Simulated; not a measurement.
**Simulated STM of Ta2NOF MXene, 2 layers, AA**

Aim: Tersoff-Hamann images and vacuum spectra of Ta2NOF MXene, 2 layers, AA.

Method: plane-wave DFT, LDA, built-in PAW, in the first sound run; inputs show where later runs differ.

### 1. The structure

The cell holds 10 atoms: 2 F, 4 Ta, 2 N and 2 O. Cell: a = 3.155 Å, b = 3.155 Å, c = 55.602 Å, α = 90.0°, β = 90.0°, γ = 120.0°. Vacuum lies along c.

### 2. Relaxing the slab

The starting cell is a guess, so the in-plane lattice and the atoms are relaxed first, with the slab cut off from its images along the normal.

The input, input.yaml:

```yaml
crystal:
  lattice:
    - [3.15458, 0.0, 0.0]
    - [-1.57729, 2.7319464183, 0.0]
    - [0.0, 0.0, 55.6019284662]
  atoms:
    - { symbol: F, position: [0.3333333333, 0.6666666667, 0.3893749839] }
    - { symbol: Ta, position: [0.6666666667, 0.3333333333, 0.4081766091] }
    - { symbol: "N", position: [0.0, 0.0, 0.4305627611] }
    - { symbol: Ta, position: [0.3333333333, 0.6666666667, 0.4529489132] }
    - { symbol: O, position: [0.6666666667, 0.3333333333, 0.4748210172] }
    - { symbol: F, position: [0.3333333333, 0.6666666667, 0.5251789828] }
    - { symbol: Ta, position: [0.6666666667, 0.3333333333, 0.5439806081] }
    - { symbol: "N", position: [0.0, 0.0, 0.5663667601] }
    - { symbol: Ta, position: [0.3333333333, 0.6666666667, 0.5887529121] }
    - { symbol: O, position: [0.6666666667, 0.3333333333, 0.6106250161] }
  periodic: [true, true, false]
kpoints:
  mp_grid: { grid: [10, 10, 1] }
hamiltonian:
  xc: lda
scf:
  occupations: { method: fermi_dirac, width: 0.05 }
  convergence: { dr2_threshold: 1.0e-09 }
relax:
  f_tol: 0.015
  max_steps: 90
  cell: {}
output:
  write_potential: true
  write_density: true
  volumetric_format: npy
```

Command:

```sh
$ dft run input.yaml --threads 2 --pin off --max-ram 3072MiB --backend cpu --events-out ev --progress --plain --runs-dir out
```

Numbers of over 12 decimals in the logs are rounded to 6 here.

The log of the run:

```text
Warning: relax.cell: scf.convergence.dr2_threshold = 1e-9 eV is looser than the 2.01055132028e-10 eV advised for a relaxation that steers and ends on the stress (1e-10 eV for each atom of the cell: 10, times the square of relax.cell.stress_2d_tol = 0.05 N/m over 22.3 Å (the atoms' height at the walk's start and 5 Å past either face), 2.242e-2 GPa, over a crystal's default 0.05). What an SCF threshold leaves in a stress goes as its square root, and in the free energy as the threshold itself, and one threshold admits the most on a small cell: [figures from the program's tests cut] Set scf.convergence.dr2_threshold to 2.01055132028e-10 eV or tighter. [rest of the remark cut]
Engine: dft, aarch64-unknown-linux-gnu
Pseudopotentials: kind: paw
Pseudopotential: F, paw, valence charge 7, recommended cutoff 420 eV (normal), F.paw
Pseudopotential: Ta, paw, valence charge 13, recommended cutoff 420 eV (normal), Ta.paw
Pseudopotential: N, paw, valence charge 5, recommended cutoff 420 eV (normal), N.paw
Pseudopotential: O, paw, valence charge 6, recommended cutoff 420 eV (normal), O.paw
Functional definition: SPW92
  exchange = slater_x
  correlation = pw_c
Crystal: 10 atoms, lattice volume = 479.185 Å³
Basis set: ecut = 420 eV, 9233 PW (Γ)
Bands: 54, of which v1, the nominal top of the filled ones, is band 44 counted from 1 (43 counted from 0)
Symmetry: 6 space group operations
Space group: P3m1 (ITA 156), of the structure as read, at distance tolerance 7.8e-5 Å
k-points: 14 of 100 (time reversal used)
Non-local potential: F, projectors of the file, l = 0: 2, l = 1: 2, l = 2: 1
Non-local potential: Ta, projectors of the file, l = 0: 3, l = 1: 2, l = 2: 2, l = 3: 1
Non-local potential: N, projectors of the file, l = 0: 2, l = 1: 2, l = 2: 1
Non-local potential: O, projectors of the file, l = 0: 2, l = 1: 2, l = 2: 1
PAW form: soft (Blöchl's): semilocal exchange-correlation on the pseudo side does not see the compensation charge
PAW frozen core: F, regenerated for the run's functional, and the local potential with it (the file was generated under x = pbe(κ = 0.804, μ = 0.219515), c = pbe(β = 0.066725))
PAW frozen core: Ta, regenerated for the run's functional, and the local potential with it (the file was generated under x = pbe(κ = 0.804, μ = 0.219515), c = pbe(β = 0.066725))
PAW frozen core: N, regenerated for the run's functional, and the local potential with it (the file was generated under x = pbe(κ = 0.804, μ = 0.219515), c = pbe(β = 0.066725))
PAW frozen core: O, regenerated for the run's functional, and the local potential with it (the file was generated under x = pbe(κ = 0.804, μ = 0.219515), c = pbe(β = 0.066725))
PAW one-centre angular grid: F, 110 points (default); XC on 64 Gauss nodes
PAW one-centre angular grid: Ta, 590 points (default); XC on 64 Gauss nodes
PAW one-centre angular grid: N, 110 points (default); XC on 64 Gauss nodes
PAW one-centre angular grid: O, 110 points (default); XC on 64 Gauss nodes
Initial density: superposition of atomic densities (neutral atoms: chi_scale 0, normalization atom), corrected by the library's trained network
Initial wavefunctions: pseudopotential atomic-orbital guess
Functional: x = slater, c = lda
SCF iter   1: F=—  HF=-42181.316203 eV  |F-HF|=—  |Δ(HF+E_count)|=         —  Δρ=1.15e-2  dr2=1.60e1  ethr=1.77e-3  ⟨swp⟩=14.1  Hψ=5335  notcnv=0  defer=2
preconditioner: auto → LDOS  [metal: Δε(μ)=0.038 eV  Ē_g=9.492 eV  σ=0.050 eV  W_gap=0.19  n_scr=36 (ndim 8)  ℏωp=12.2 eV  f_vac=0.732  D(μ)=5.59/eV (n_scr^D=24)  β→1.0]
SCF iter   2: F=—  HF=-42181.166632 eV  |F-HF|=—  |Δ(HF+E_count)|=   1.50e-1  Δρ=9.03e-3  dr2=1.05e0  ethr=1.77e-3  ⟨swp⟩=3.9  Hψ=1515  notcnv=0  defer=16
SCF iter   3: F=—  HF=-42181.114006 eV  |F-HF|=—  |Δ(HF+E_count)|=   5.26e-2  Δρ=5.67e-3  dr2=5.95e-1  ethr=1.19e-3  ⟨swp⟩=3.9  Hψ=1697  notcnv=0  defer=15
SCF iter   4: F=—  HF=-42181.085146 eV  |F-HF|=—  |Δ(HF+E_count)|=   2.89e-2  Δρ=1.07e-3  dr2=1.33e-2  ethr=6.76e-4  ⟨swp⟩=2.6  Hψ=1310  notcnv=0  defer=15
SCF iter   5: F=—  HF=-42181.084569 eV  |F-HF|=—  |Δ(HF+E_count)|=   5.76e-4  Δρ=3.07e-4  dr2=8.33e-4  ethr=1.52e-5  ⟨swp⟩=3.6  Hψ=1448  notcnv=0  defer=14
SCF iter   6: F=—  HF=-42181.084817 eV  |F-HF|=—  |Δ(HF+E_count)|=   2.48e-4  Δρ=8.35e-5  dr2=3.59e-4  ethr=9.46e-7  ⟨swp⟩=3.3  Hψ=1633  notcnv=0  defer=14
SCF iter   7: F=—  HF=-42181.084820 eV  |F-HF|=—  |Δ(HF+E_count)|=   3.30e-6  Δρ=5.16e-5  dr2=4.88e-5  ethr=4.08e-7  ⟨swp⟩=2.1  Hψ=983  notcnv=0  defer=14
SCF iter   8: F=—  HF=-42181.084822 eV  |F-HF|=—  |Δ(HF+E_count)|=   1.64e-6  Δρ=2.22e-5  dr2=2.79e-5  ethr=5.54e-8  ⟨swp⟩=3.1  Hψ=1477  notcnv=0  defer=14
SCF iter   9: F=—  HF=-42181.084818 eV  |F-HF|=—  |Δ(HF+E_count)|=   3.78e-6  Δρ=4.94e-6  dr2=2.10e-6  ethr=3.17e-8  ⟨swp⟩=2.3  Hψ=968  notcnv=0  defer=14
SCF iter  10: F=—  HF=-42181.084419 eV  |F-HF|=—  |Δ(HF+E_count)|=   3.99e-4  Δρ=4.01e-6  dr2=1.43e-7  ethr=2.39e-9  ⟨swp⟩=3.1  Hψ=1459  notcnv=0  defer=14
SCF iter  11: F=—  HF=-42181.084419 eV  |F-HF|=—  |Δ(HF+E_count)|=   2.67e-8  Δρ=2.70e-6  dr2=3.43e-8  ethr=1.62e-10  ⟨swp⟩=3.4  Hψ=1734  notcnv=0  defer=14
SCF iter  12: F=—  HF=-42181.084419 eV  |F-HF|=—  |Δ(HF+E_count)|=   3.07e-9  Δρ=5.96e-7  dr2=1.79e-9  ethr=3.90e-11  ⟨swp⟩=3.1  Hψ=1453  notcnv=0  defer=14
SCF iter  13: F=-42181.084419 eV  HF=-42181.084419 eV  |F-HF|=2.26e-10  |Δ(HF+E_count)|=  8.00e-11  Δρ=1.60e-7  dr2=1.18e-10  ethr=1.14e-12  ⟨swp⟩=14.6  Hψ=7012  notcnv=0
SCF 1 converged in 13 iterations: F = -42181.084419 eV  dr2 = 1.18e-10
  greatest PAW one-centre occupation: 1.000 electrons in one spin orbital (limit 2), on the Ta atom at site 8 (counted from 0), in its partial waves of l = 0
relax step   1: F+E_penalty+E_count = -42181.08441898 eV  Δ(F+E_penalty+E_count) = +0.000e0 eV  max|allowed force component| = 6.363e0 eV/Å  Δτ_max = 0.0000 Å  P = -17.403 N/m  Ω = 479.185 Å³  fix = [c, alpha, beta]  reactions: c -0.000 N/m  (13 SCF iters, accepted)
Crystal: 10 atoms, lattice volume = 469.847 Å³
Basis set: ecut = 420 eV, 9125 PW (Γ)
Initial density: handed on by an earlier stage of this run
Initial wavefunctions: those handed on with the density
iter 1 solved again at ethr=1.70e-3 eV; its pass at ethr=3.10e-3 eV (dr2=1.49e0 eV) is discarded
SCF iter   1: F=—  HF=-42183.758606 eV  |F-HF|=—  |Δ(HF+E_count)|=         —  Δρ=1.21e-2  dr2=1.45e0  ethr=1.70e-3  ⟨swp⟩=2.2  Hψ=5702  notcnv=0
preconditioner: auto → LDOS  [metal: Δε(μ)=0.012 eV  Ē_g=10.131 eV  σ=0.050 eV  W_gap=0.06  n_scr=36 (ndim 8)  ℏωp=12.4 eV  f_vac=0.739  D(μ)=3.78/eV (n_scr^D=20)  β→1.0]
[...]
relax step   9: F+E_penalty+E_count = -42183.88103497 eV  Δ(F+E_penalty+E_count) = -1.656e-4 eV  max|allowed force component| = 6.042e-3 eV/Å  Δτ_max = 0.0147 Å  P = -0.117 N/m  Ω = 467.130 Å³  energy of the carried Pulay correction = +1.522e-2 eV  fix = [c, alpha, beta]  reactions: c -0.000 N/m  (9 SCF iters, accepted)
relax step  10: F+E_penalty+E_count = -42183.88156840 eV  Δ(F+E_penalty+E_count) = -5.334e-4 eV  max|allowed force component| = 1.234e-2 eV/Å  Δτ_max = 0.0116 Å  P = +0.022 N/m  Ω = 466.788 Å³  energy of the carried Pulay correction = +1.566e-2 eV  fix = [c, alpha, beta]  reactions: c +0.000 N/m  (8 SCF iters, accepted)
relax step  11: F+E_penalty+E_count = -42183.86805304 eV  Δ(F+E_penalty+E_count) = +1.352e-2 eV  max|allowed force component| = 1.249e-2 eV/Å  Δτ_max = 0.0000 Å  P = -0.306 N/m  Ω = 466.788 Å³  fix = [c, alpha, beta]  reactions: c -0.000 N/m  stress off target by 3.06e-1 N/m on what of the cell is left free  SCF on the basis re-selected at this cell (its energy is not comparable with the rows above)  (6 SCF iters)
relax step  12: F+E_penalty+E_count = -42183.86882923 eV  Δ(F+E_penalty+E_count) = -7.762e-4 eV  max|allowed force component| = 3.808e-2 eV/Å  Δτ_max = 0.0047 Å  P = +0.091 N/m  Ω = 466.209 Å³  energy of the carried Pulay correction = +7.409e-4 eV  fix = [c, alpha, beta]  reactions: c +0.000 N/m  (7 SCF iters, accepted)
relax step  13: F+E_penalty+E_count = -42183.86874961 eV  Δ(F+E_penalty+E_count) = +7.962e-5 eV  max|allowed force component| = 8.957e-4 eV/Å  Δτ_max = 0.0013 Å  P = +0.003 N/m  Ω = 466.308 Å³  energy of the carried Pulay correction = +6.139e-4 eV  fix = [c, alpha, beta]  reactions: c +0.000 N/m  (7 SCF iters, accepted)
iter 1 solved again at ethr=5.45e-7 eV; its pass at ethr=3.10e-3 eV (dr2=4.79e-4 eV) is discarded
SCF iter   1: F=—  HF=-42183.868510 eV  |F-HF|=—  |Δ(HF+E_count)|=         —  Δρ=6.34e-6  dr2=4.60e-8  ethr=5.45e-7  ⟨swp⟩=7.1  Hψ=9216  notcnv=0
eigensolver tolerance schedule: the retry pair's looser diagonalisation over-reported the residual by 10411.60 of it (diagonalisation noise at an unbounded share of the residual, at the tolerance the schedule requests for it); recorded, not acted on — ethr = c·dr2/N_el stays at c = 1.0e-1
preconditioner: auto → LDOS  [metal: Δε(μ)=0.008 eV  Ē_g=10.164 eV  σ=0.050 eV  W_gap=0.04  n_scr=36 (ndim 8)  ℏωp=12.4 eV  f_vac=0.748  D(μ)=2.96/eV (n_scr^D=18)  β→1.0]
SCF iter   2: F=—  HF=-42183.868108 eV  |F-HF|=—  |Δ(HF+E_count)|=   4.02e-4  Δρ=4.88e-6  dr2=9.68e-8  ethr=5.23e-11  ⟨swp⟩=7.6  Hψ=3767  notcnv=0
SCF iter   3: F=—  HF=-42183.868108 eV  |F-HF|=—  |Δ(HF+E_count)|=   2.88e-8  Δρ=6.91e-7  dr2=1.91e-9  ethr=5.23e-11  ⟨swp⟩=3.6  Hψ=1478  notcnv=0
SCF iter   4: F=—  HF=-42183.868108 eV  |F-HF|=—  |Δ(HF+E_count)|=  6.48e-10  Δρ=6.08e-7  dr2=1.86e-9  ethr=1.14e-12  ⟨swp⟩=24.0  Hψ=8656  notcnv=0
SCF iter   5: F=-42183.868108 eV  HF=-42183.868108 eV  |F-HF|=2.26e-10  |Δ(HF+E_count)|=  3.27e-10  Δρ=1.07e-7  dr2=5.09e-11  ethr=1.14e-12  ⟨swp⟩=11.5  Hψ=6377  notcnv=0
SCF 14 converged in 5 iterations: F = -42183.868108 eV  dr2 = 5.09e-11
relax step  14: F+E_penalty+E_count = -42183.86810780 eV  Δ(F+E_penalty+E_count) = +6.418e-4 eV  max|allowed force component| = 9.042e-4 eV/Å  Δτ_max = 0.0000 Å  P = -0.005 N/m  Ω = 466.308 Å³  fix = [c, alpha, beta]  reactions: c -0.000 N/m  stress off target by 4.73e-3 N/m on what of the cell is left free  SCF on the basis re-selected at this cell (its energy is not comparable with the rows above)  (5 SCF iters)
basis re-selected at this cell: Δ(F+E_penalty+E_count) = +6.418e-4 eV, ΔP = -0.008 N/m vs the last step (what re-selecting the basis moved, of the pressure what is left beyond the Pulay correction that the steps carried, after the strain that the cell walked since its last selection, with what the two solves' SCF thresholds leave and, on support functions, any second-order correction that the steps lacked; it is no m [...]
WARN: The output density's exchange-correlation potential varies sharply where the density is thin. Do not read a vacuum level from v_tot or v_xc, or from such a field of the output density. On a cell that repeats whose density bears no net charge and no dipole along the vacuum's axis use v_es (v_loc + v_h of the components); under efield.dipole_correction with no amplitude use v_es + v_field, which holds any externa [...]
SCF converged after 5 iterations
Free energy (F): -42183.868108 eV
Harris-Foulkes:  -42183.868108 eV  (|F-HF|=2.26e-10)
Internal energy: -42183.845628 eV  (E = F + TS)
E sigma→0 (E₀):  -42183.856868 eV
Entropy (-TS):   -0.022480 eV (-2.248 meV/atom)
Fermi energy:    -4.475088 eV
--- Per-component energies (eV) ---
  E_band       = -2351.687546
  E_kinetic    = 2506.497644
  E_local      = -804942.826343  (includes V_loc(G=0)·N_el)
  E_nonlocal   = 429.368357
  E_hartree    = 400871.485791
  E_xc         = -1292.584653
  E_vxc        = -1363.464113  (∫ρ·V_xc dr)
  E_paw        = -33504.410754  (= ΣΔE_a)
  E_vpaw       = -724.243392  (= ΣTr[D̂ρ^β])
  E_aug_tail   = 0.009811  (compensation charges beyond the density's cutoff)
  E_ewald      = 393746.998474
  E_core_change = 1.616046  (= ΣΔE_core)
  E_smearing   = -0.022480  (= −TS)
  E_closure    = 0.000000  (closes the sum)
  Σ components = -42183.868108   (vs F -42183.868108, Δ=0.00e0)
--- Forces (eV/Å), atoms counted from 1 ---
  atom   1  F      0.00000000     0.00000000     0.00114409
  atom   2  Ta     0.00000000     0.00000000     0.00110345
  atom   3  N     -0.00000000    -0.00000000     0.00122292
  atom   4  Ta     0.00000000     0.00000000     0.00209757
  atom   5  O      0.00000000     0.00000000     0.00150755
  atom   6  F      0.00000000     0.00000000     0.00075587
  atom   7  Ta    -0.00000000     0.00000000     0.00229574
  atom   8  N     -0.00000000    -0.00000000     0.00127799
  atom   9  Ta     0.00000000     0.00000000     0.00136695
  atom  10  O      0.00000000     0.00000000     0.00114337
  max |Σ_I F_I| component: 1.39e-2 eV/Å
--- 2D stress c σ (N/m, compression-positive) ---
       -0.004730       0.000000      -0.000000
        0.000000      -0.004730      -0.000000
       -0.000000      -0.000000      -0.000000
  P = ½ c Tr σ = -0.0047 N/m
--- Band table (eV; the first three rows and the last of 14) ---
  k-point 0: bands = [... 40 lower, -6.3162, -6.3162, -6.2758, -6.2758, -5.2657, -5.1225, -3.7297, -3.4871, ... 6 higher]
  k-point 1: bands = [... 40 lower, -6.5562, -6.4933, -6.0858, -6.0354, -5.1891, -5.0958, -3.7004, -3.5081, ... 6 higher]
  k-point 2: bands = [... 40 lower, -7.0365, -6.9183, -5.4378, -5.3799, -5.1578, -5.0830, -3.5140, -3.3690, ... 6 higher]
  k-point 13: bands = [... 40 lower, -6.0346, -5.8945, -5.5849, -5.4745, -4.4686, -4.3541, -2.7923, -2.6599, ... 6 higher]
  the weakly bound empty levels are not read free of the cell's end (no_gap_told)
--- Relaxed structure (12 steps of the walk, 11 accepted, 2 SCFs on fresh bases) ---
  F+E_penalty+E_count = -42183.86810780 eV   max|allowed force component| = 9.042e-4 eV/Å   (the final SCF, on the basis selected at the relaxed cell)
  cell:  # Å, volume = 466.3081 Å³
    - [3.111904, -3.1586233905685427e-18, 0]
    - [-1.555952, 2.694988, 0]
    - [0, 0, 55.6019284662]
  atoms:
    - { symbol: F, position: [0.333333, 0.666667, 0.394591] }
    - { symbol: Ta, position: [0.666667, 0.333333, 0.419417] }
    - { symbol: N, position: [9.797109681600932e-18, 0, 0.438073] }
    - { symbol: Ta, position: [0.333333, 0.666667, 0.459447] }
    - { symbol: O, position: [0.666667, 0.333333, 0.478264] }
    - { symbol: F, position: [0.333333, 0.666667, 0.517320] }
    - { symbol: Ta, position: [0.666667, 0.333333, 0.541410] }
    - { symbol: N, position: [-7.90840263020456e-18, 0, 0.560305] }
    - { symbol: Ta, position: [0.333333, 0.666667, 0.581709] }
    - { symbol: O, position: [0.666667, 0.333333, 0.600253] }
```

Wall time 11 min (2 threads of Arm Neoverse N1, shared host); peak memory 0.84 GiB.

The steps of the relaxation:

```
step  energy less that of the first step (eV)  largest force component (eV/Å)  volume (Å³)
   1                                   0.0000                          6.3633       479.19
   2                                  -2.4940                          2.0657       469.85
   3                                  -2.7097                          1.4237       463.96
   4                                  -2.7825                          0.3010       464.00
   5                                  -2.7899                          0.0771       465.25
   6                                  -2.7860                          0.2240       466.54
   7                                  -2.7938                          0.0329       465.93
   8                                  -2.7965                          0.0332       466.80
   9                                  -2.7966                          0.0060       467.13
  10                                  -2.7971                          0.0123       466.79
 11*                                  -2.7836                          0.0125       466.79
  12                                  -2.7844                          0.0381       466.21
  13                                  -2.7843                          0.0009       466.31
 14*                                  -2.7837                          0.0009       466.31
```

Relaxation steps marked * repeat the geometry before them on a plane-wave basis chosen anew for their cell, so energy and pressure can jump there. Relaxation step 6 was tried and not accepted.

The run keeps the 6 symmetry operations that it works with, so distortions that break them were not tested.

```
cell as run  before  after  change
      a (Å)   3.155  3.112  -1.4 %
      b (Å)   3.155  3.112  -1.4 %
```

The atoms that moved most (Å, along periodic axes as changes of fractional coordinates times the final cell, across vacuum about the mean position):

```
atom     dx     dy      dz  length
 Ta2  0.000  0.000   0.625   0.625
 O10  0.000  0.000  -0.577   0.577
  F6  0.000  0.000  -0.437   0.437
  N3  0.000  0.000   0.418   0.418
 Ta9  0.000  0.000  -0.392   0.392
 Ta4  0.000  0.000   0.361   0.361
  N8  0.000  0.000  -0.337   0.337
  F1  0.000  0.000   0.290   0.290
```

Final coordinates:

```cif
data_structure
_symmetry_space_group_name_H-M 'P 1'
_symmetry_Int_Tables_number 1
_cell_length_a 3.1119
_cell_length_b 3.1119
_cell_length_c 55.6019
_cell_angle_alpha 90.000
_cell_angle_beta 90.000
_cell_angle_gamma 120.000
_cell_volume 466.31
loop_
_atom_site_label
_atom_site_type_symbol
_atom_site_fract_x
_atom_site_fract_y
_atom_site_fract_z
_atom_site_occupancy
F1 F 0.33333 0.66667 0.39459 1
Ta2 Ta 0.66667 0.33333 0.41942 1
N3 N 0.00000 0.00000 0.43807 1
Ta4 Ta 0.33333 0.66667 0.45945 1
O5 O 0.66667 0.33333 0.47826 1
F6 F 0.33333 0.66667 0.51732 1
Ta7 Ta 0.66667 0.33333 0.54141 1
N8 N 0.00000 0.00000 0.56030 1
Ta9 Ta 0.33333 0.66667 0.58171 1
O10 O 0.66667 0.33333 0.60025 1
```

Numbers from this step:

* energy at zero smearing: -42183.8569 eV

The lattice constant a goes from 3.155 to 3.112 Å.

(Continued in part 2 of 3.)

[Logs are printed without paths, hosts, clocks, repeated set-up lines and the standing remarks that a program may print on its own settings, such as how far it seeks lower states.]

[Hosts, paths, dates, database ids (printed as entryN), source tags and the programs' standing remarks are cut or masked in the printed files.]
